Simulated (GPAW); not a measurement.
Records of electronic-structure calculations.

**Mo2CCl2 MXene monolayer: simulated STM images**

The cell holds 5 atoms: 2 Cl, 2 Mo and 1 C. Cell: a = 3.356 Å, b = 3.356 Å, c = 19.407 Å, α = 90.0°, β = 90.0°, γ = 120.0°. Vacuum lies along c.

```yaml
method: GPAW, PAW setups; slab in vacuum (and 1 further level or step)
program: GPAW 26.7.0
settings_of_one_run: mode pw, cutoff 500 eV, PBE, k mesh (12, 12), fermi-dirac smearing, smearing width 0.05 eV, nbands 160, dipole on, probe 4.8 Å, height 4 Å, vac 7 Å, STM (-2, -1, 1.5) V
cost: 3 runs, 24 min in all on 1 thread of Arm Neoverse V1, shared host (the runs of this entry)
notes: This run has no spin polarisation, although Mo can carry a moment. The layer’s cell and atoms come from the relaxation; spin-orbit coupling and temperature are left out.
work_function_both_faces: 4.50 eV
dipole_along_the_normal: -1.4e-4 e Å
corrugation_at_minus_2_v: 0.0801 Å
corrugation_at_minus_1_v: 0.0677 Å
corrugation_at_1p5_v: 0.0394 Å
```

The corrugation at constant current is largest at -2 V, where the tip height varies by 0.080 Å over the cell. Negative sample bias images filled states, positive bias empty ones. The images are of Tersoff-Hamann type: an s-wave tip, no tip-sample forces, heights closer than in a microscope.

[Logs are printed without paths, hosts, clocks, repeated set-up lines and the standing remarks that a program may print on its own settings, such as how far it seeks lower states.]

[Hosts, paths, dates, database ids (printed as entryN), source tags and the programs' standing remarks are cut or masked in the printed files.]
